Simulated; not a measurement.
**Sb (honeycomb multilayer): the gap up the ladder of methods**

What gap does each level of theory give for Sb (honeycomb multilayer), and in what time?

Method: density functionals, hybrids and G0W0, plane waves, PAW.

Report form: the programs' logs are mostly left out.

In doubt: masses and optical values from hybrid runs of this build are listed as unsure (step 6), which bears on the screening that GW takes from such a start.

## (1) Starting point

The cell holds 6 atoms: 6 Sb. Its edges and angles: a = 4.079 Å, b = 4.079 Å, c = 49.100 Å, α = 90.0°, β = 90.0°, γ = 120.0°. Regions: layer 1 (Sb-hc), 2 atoms (2 Sb); layer 2 (Sb-hc), 2 atoms (2 Sb); layer 3 (Sb-hc), 2 atoms (2 Sb). Vacuum lies along c.

The structure was relaxed with PBE-D3(BJ). The runs that relaxed it are not among those shown. Spin-orbit coupling is left out unless a step names it. The Coulomb interaction is cut off across the vacuum.

The logs state that the PAW files were generated under PBE.

## (2) PBE on the 6×6×1 mesh

Levels along a band path and on the mesh show where this functional puts the band edges.

This step: DFT, PBE, plane waves, PAW; PAW set soft_1.

The input, input.yaml:

```yaml
crystal:
  lattice:
    - [4.0788633379, 0.0, 0.0]
    - [-2.0394316689, 3.5323992692, 0.0]
    - [0.0, 0.0, 49.1]
  atoms:
    - { symbol: Sb, position: [0.3333333333, 0.6666666667, 0.4016049254] }
    - { symbol: Sb, position: [0.6666666667, 0.3333333333, 0.3681037913] }
    - { symbol: Sb, position: [0.6666666667, 0.3333333333, 0.5167586587] }
    - { symbol: Sb, position: [0.3333333333, 0.6666666667, 0.4832413413] }
    - { symbol: Sb, position: [0.3333333333, 0.6666666667, 0.6318962087] }
    - { symbol: Sb, position: [0.6666666667, 0.3333333333, 0.5983950746] }
  periodic: [true, true, false]
kpoints:
  mp_grid: { grid: [6, 6, 1] }
  band_path:
    path:
      - [0, 0, 0]
      - [0.5, 0, 0]
      - [0.3333333333333, 0.3333333333333, 0]
      - [0, 0, 0]
    npoints: 10
hamiltonian:
  xc: pbe
  pseudopotentials: { kind: paw, paw: { folder: soft_1 } }
scf:
  occupations: { method: fermi_dirac, width: 0.02 }
  n_extra_bands: 6
output:
  eigenvalues: true
  write_density: true
  write_potential: true
  elf: true
  volumetric_format: npy
```

The run is started by

```bash
dft run input.yaml --threads 4 --pin off --max-ram 17510MiB --backend cpu --events-out ev --progress --plain --runs-dir out
```

It took 11 s on 4 threads of Arm Neoverse V1, shared host; peak memory 1.3 GiB.

Numbers from this step:

```
filled bands                    : 45
gap                             : 0.6611 eV
valence top at                  : k = (0.067, 0.067, 0.000)
conduction bottom at            : k = (0.000, 0.333, 0.000)
least direct gap                : 1.100 eV
cell height                     : 49.10 Å
thickness between outer atoms   : 12.95 Å
ionisation potential (top face) : 4.583 eV
electron affinity (top face)    : 3.922 eV
```

Over mesh and path the gap is 0.661 eV, from k = (0.067, 0.067, 0.000) to k = (0.000, 0.333, 0.000). The least direct gap found is 1.100 eV, at k = (0.250, 0.000, 0.000). The program's warnings for this run: xc potential rough in thin density.

## (3) PBE+SOC on the 6×6×1 mesh

This run has two-component orbitals with spin-orbit coupling.

This step: DFT, PBE with spin-orbit coupling, plane waves, PAW; PAW set soft_1.

input.yaml, the sections that differ from step 2:

```yaml
kpoints:
  mp_grid: { grid: [6, 6, 1] }
  band_path:
    path:
      - [0.0, 0.0, 0.0]
      - [0.5, 0.0, 0.0]
      - [0.3333333333, 0.3333333333, 0.0]
      - [0.0666666667, 0.0666666667, 0.0]
      - [0.0, 0.3333333333, 0.0]
      - [0.25, 0.0, 0.0]
    npoints: 1
hamiltonian:
  xc: pbe
  pseudopotentials: { kind: paw_fr, paw: { folder: soft_1 } }
scf:
  occupations: { method: fermi_dirac, width: 0.02 }
  n_extra_bands: 12
magnetization:
  noncollinear: true
  spin_orbit: true
# crystal, output: as in step 2
```

Wall time 72 s (4 threads); peak memory 3.7 GiB.

Numbers from this step:

* gap: 0.5246 eV
* valence top at: Γ
* conduction bottom at: k = (0.000, 0.333, 0.000)
* least direct gap: 1.062 eV
* cell height: 49.10 Å
* thickness between outer atoms: 12.95 Å
* ionisation potential (top face): 4.441 eV
* electron affinity (top face): 3.917 eV

Over mesh and listed points the gap is 0.525 eV, from k = Γ to k = (0.000, 0.333, 0.000). The least direct gap found is 1.062 eV, at k = (0.250, 0.000, 0.000). PBE+SOC against PBE: 0.525 − 0.661 = −0.136 eV. Mesh, set of files and cutoff are the same, but the valence top lies at another k point, so this need not be the shift of one pair of states. The spin-orbit run sees mesh and listed points alone, so its gap is an upper bound: the coupling can move an edge off these points, and the change over the zone, its sign included where it is small, is not known. The program's warnings for this run: xc potential rough in thin density.

## (4) HSE06 on the 3×3×1 mesh

HSE06 mixes in a quarter of exact exchange at short range.

This step: DFT, HSE06, plane waves, PAW; PAW set soft_1.

input.yaml, as its differences from that of step 3:

```diff
@@ -14,3 +14,3 @@
 kpoints:
-  mp_grid: { grid: [6, 6, 1] }
+  mp_grid: { grid: [3, 3, 1] }
   band_path:
@@ -25,15 +25,8 @@
 hamiltonian:
-  xc: pbe
-  pseudopotentials: { kind: paw_fr, paw: { folder: soft_1 } }
+  xc: hse06
+  pseudopotentials: { kind: paw, paw: { folder: soft_1 } }
 scf:
-  occupations: { method: fermi_dirac, width: 0.02 }
-  n_extra_bands: 12
-magnetization:
-  noncollinear: true
-  spin_orbit: true
+  occupations: { method: fixed }
+  n_extra_bands: 6
 output:
   eigenvalues: true
-  write_density: true
-  write_potential: true
-  elf: true
-  volumetric_format: npy
```

The job ended after 2.8 min (4 threads; peak memory 6 GiB).

Numbers from this step:

```
gap                             : 1.082 eV
valence top at                  : k = (0.067, 0.067, 0.000)
conduction bottom at            : k = (0.000, 0.333, 0.000)
least direct gap                : 1.572 eV
ionisation potential (top face) : 4.729 eV
electron affinity (top face)    : 3.646 eV
exact-exchange fraction         : 0.25
```

Over mesh and listed points the gap is 1.082 eV, from k = (0.067, 0.067, 0.000) to k = (0.000, 0.333, 0.000). The least direct gap found is 1.572 eV, at k = (0.250, 0.000, 0.000). On the 3×3×1 mesh alone the same run gives 1.141 eV, so that mesh misses an edge of HSE06: 1.141 − 1.082 = +0.059 eV. HSE06 against PBE: 1.082 − 0.661 = +0.421 eV. The runs also differ in mesh (6×6×1 and 3×3×1), so how much of this comes from the functional alone is not known.

## (5) G0W0@PBE, 3×3×1 mesh, 841 empty bands, screening to 65 eV, PAW set soft_1 files

G0W0 replaces the xc potential by a self-energy built once from the orbitals of the start. Levels are corrected in the window of bands that the input names, at points of the mesh.

This step: G0W0 on PBE, plane waves, PAW; PAW set soft_1.

input.yaml, as its differences from that of step 4:

```diff
@@ -15,13 +15,4 @@
   mp_grid: { grid: [3, 3, 1] }
-  band_path:
-    path:
-      - [0.0, 0.0, 0.0]
-      - [0.5, 0.0, 0.0]
-      - [0.3333333333, 0.3333333333, 0.0]
-      - [0.0666666667, 0.0666666667, 0.0]
-      - [0.0, 0.3333333333, 0.0]
-      - [0.25, 0.0, 0.0]
-    npoints: 1
 hamiltonian:
-  xc: hse06
+  xc: pbe
   pseudopotentials: { kind: paw, paw: { folder: soft_1 } }
@@ -29,4 +20,8 @@
   occupations: { method: fixed }
-  n_extra_bands: 6
-output:
-  eigenvalues: true
+  convergence: { dr2_threshold: 1.0e-10 }
+gw:
+  n_empty_bands: 841
+  ecut_chi: 65.0
+  qp_bands: [v2, c2]
+  qp_kpoints: band_edges
+  screening: { model: contour_deformation }
```

Elapsed: 3.9 min, on 4 threads; peak memory 6.6 GiB.

This step gave:

```
bands summed                                    : 886
plane waves in the screening matrix             : 875
G0W0 gap over the corrected points              : 0.6040 eV
k of the valence top                            : 0, 0, 0
k of the conduction bottom                      : 0, 0.3333, 0
starting gap on the mesh                        : 0.7536 eV
Z at the valence top                            : 0.7319
Z at the conduction bottom                      : 0.7401
least direct G0W0 gap over the corrected points : 1.349 eV
```

Over all 3 irreducible mesh points the G0W0 gap is 0.604 eV, from k = Γ to k = (0.000, 0.333, 0.000). The PBE gap of this run on the mesh is 0.754 eV. The two states that bound the G0W0 gap lie that far apart at the start, so the correction of the gap is 0.604 − 0.754 = −0.150 eV.

## (6) G0W0@HSE06, 3×3×1 mesh, 391 empty bands, screening to 39 eV, PAW set soft_1 files

This step: G0W0 on HSE06, plane waves, PAW; PAW set soft_1.

input.yaml, as its differences from that of step 5:

```diff
@@ -16,3 +16,3 @@
 hamiltonian:
-  xc: pbe
+  xc: hse06
   pseudopotentials: { kind: paw, paw: { folder: soft_1 } }
@@ -20,6 +20,5 @@
   occupations: { method: fixed }
-  convergence: { dr2_threshold: 1.0e-10 }
 gw:
-  n_empty_bands: 841
-  ecut_chi: 65.0
+  n_empty_bands: 391
+  ecut_chi: 39
   qp_bands: [v2, c2]
```

Elapsed: 9 min, on 4 threads; peak memory 6.1 GiB; 34 min of CPU time.

This step gave:

```yaml
bands_summed: 436
plane_waves_in_the_screening_matrix: 375
g0w0_gap_over_the_corrected_points: 0.8085 eV
k_of_the_valence_top: 0, 0, 0
k_of_the_conduction_bottom: 0, 0.3333, 0
starting_gap_on_the_mesh: 1.141 eV
z_at_the_valence_top: 0.7655
z_at_the_conduction_bottom: 0.7705
least_direct_g0w0_gap_over_the_corrected_points: 1.541 eV
```

Over all 3 irreducible mesh points the G0W0 gap is 0.809 eV, from k = Γ to k = (0.000, 0.333, 0.000). The HSE06 gap of this run on the mesh is 1.141 eV. The two states that bound the G0W0 gap lie that far apart at the start, so the correction of the gap is 0.809 − 1.141 = −0.332 eV. G0W0@HSE06 against G0W0@PBE with 886 bands: 0.809 − 0.604 = +0.205 eV. The runs also differ in empty bands (841 and 391) and screening cutoff (eV) (65.0 and 39), so how much of this comes from the start alone is not known.

## (7) All levels together

Each gap is the least one over the points named; times are wall times on shared hosts, not benchmarks. A G0W0 time includes the run's own self-consistent start. Runs with listed points see these and the mesh alone, so an edge that moves elsewhere is missed. Rows marked * are further runs, not shown as steps, whose inputs differ from the G0W0 step on the same start in the columns given; solver thresholds can differ too.

```csv
level,mesh,"files, cutoff","bands summed, screening",points,gap (eV),valence top,conduction bottom,least direct gap (eV),time
PBE,6×6×1,"soft_1 PAW, 420 eV",-,mesh and path,0.661,"(0.067, 0.067, 0.000)","(0.000, 0.333, 0.000)",1.100,11 s
PBE+SOC,6×6×1,"soft_1 PAW, 420 eV",-,mesh and listed points,0.525,Γ,"(0.000, 0.333, 0.000)",1.062,72 s
HSE06,3×3×1,"soft_1 PAW, 420 eV",-,mesh and listed points,1.082,"(0.067, 0.067, 0.000)","(0.000, 0.333, 0.000)",1.572,2.8 min
G0W0@PBE*,3×3×1,"soft_1 PAW, 420 eV","391, 36 eV",all 3 irreducible mesh points,0.498,Γ,"(0.000, 0.333, 0.000)",1.228,49 s
G0W0@PBE,3×3×1,"soft_1 PAW, 420 eV","886, 65 eV",all 3 irreducible mesh points,0.604,Γ,"(0.000, 0.333, 0.000)",1.349,3.9 min
G0W0@HSE06,3×3×1,"soft_1 PAW, 420 eV","436, 39 eV",all 3 irreducible mesh points,0.809,Γ,"(0.000, 0.333, 0.000)",1.541,9 min
```

## (8) Summary of results

* PBE, over mesh and path: 0.661 eV
* PBE+SOC, over mesh and listed points: 0.525 eV
* HSE06, over mesh and listed points: 1.082 eV
* G0W0@PBE (886 bands, 3×3×1), over all 3 irreducible mesh points: 0.604 eV
* G0W0@HSE06, over all 3 irreducible mesh points: 0.809 eV
* known limits: finite bands, screening cutoff and k mesh; no spin-orbit coupling in G0W0; screening cutoff under 40 eV in some runs

The rows run from 0.498 eV (G0W0@PBE (391 bands, 3×3×1)) to 1.082 eV (HSE06). They differ in mesh, bands and screening cutoff of G0W0 and the points over which the gap was sought as well as in level, so only pairs that share these are like for like. No two rows share mesh, files, cutoffs and edge points. G0W0@PBE (886 bands, 3×3×1) moves the gap of its own start on the mesh by 0.604 − 0.754 = −0.150 eV, between the same two levels. Over mesh and path, PBE puts the valence top at k = (0.067, 0.067, 0.000), where no G0W0 correction was computed. The G0W0 gap over the whole zone is therefore not known from this run; at its settings it can only be equal to or under the 0.604 eV found, and no correction is carried over from another point. For the start itself the gap is 0.661 eV over mesh and path and 0.754 eV on the mesh of the G0W0 run, in runs that differ in mesh (6×6×1 and 3×3×1). G0W0@HSE06 moves the gap of its own start on the mesh by 0.809 − 1.141 = −0.332 eV, between the same two levels. Over mesh and listed points, HSE06 puts the valence top at k = (0.067, 0.067, 0.000), where no G0W0 correction was computed. The G0W0 gap over the whole zone is therefore not known from this run; at its settings it can only be equal to or under the 0.809 eV found, and no correction is carried over from another point. For the start itself the gap is 1.082 eV over mesh and listed points and 1.141 eV on the mesh of the G0W0 run. What spin-orbit coupling does to the G0W0 levels was not computed, so no sum with the G0W0 gap is formed. For G0W0@PBE: from 391 bands and 36 eV to 886 bands and 65 eV the gap moves by 0.604 − 0.498 = +0.106 eV; bands and screening cutoff rise together, so their parts are not told apart. Two runs can't test a law of convergence, so the limit is not known. The other G0W0 rows are shown at one basis each (436 bands), so their distance from the limit is not known here. The G0W0 runs are scalar-relativistic. No pair of G0W0 runs that differ in the mesh alone is shown (3×3×1 is a supercell whose nearest images lie 12 Å apart), so the error from the mesh is not known here. G0W0 is shown with one set of atomic data (soft_1 PAW), so the error from the files is not known here. A screening cutoff under 40 eV is crude: G0W0@HSE06 with 436 bands at 39 eV and G0W0@PBE with 391 bands at 36 eV.

[Paths, hosts, dates, memory and timing lines, banners, echoed tables and standing remarks are left out of the program output.]

[Logs are printed without paths, hosts, clocks, repeated set-up lines and the standing remarks that a program may print on its own settings, such as how far it seeks lower states.]

[Runs of the session that timed out or met a known fault of the program may be left out.]

[Cells called generated may have been cut or substituted from an entry of the Crystallography Open Database or the Materials Project.]

[Hosts, paths, dates, database ids (printed as entryN), source tags and the programs' standing remarks are cut or masked in the printed files.]
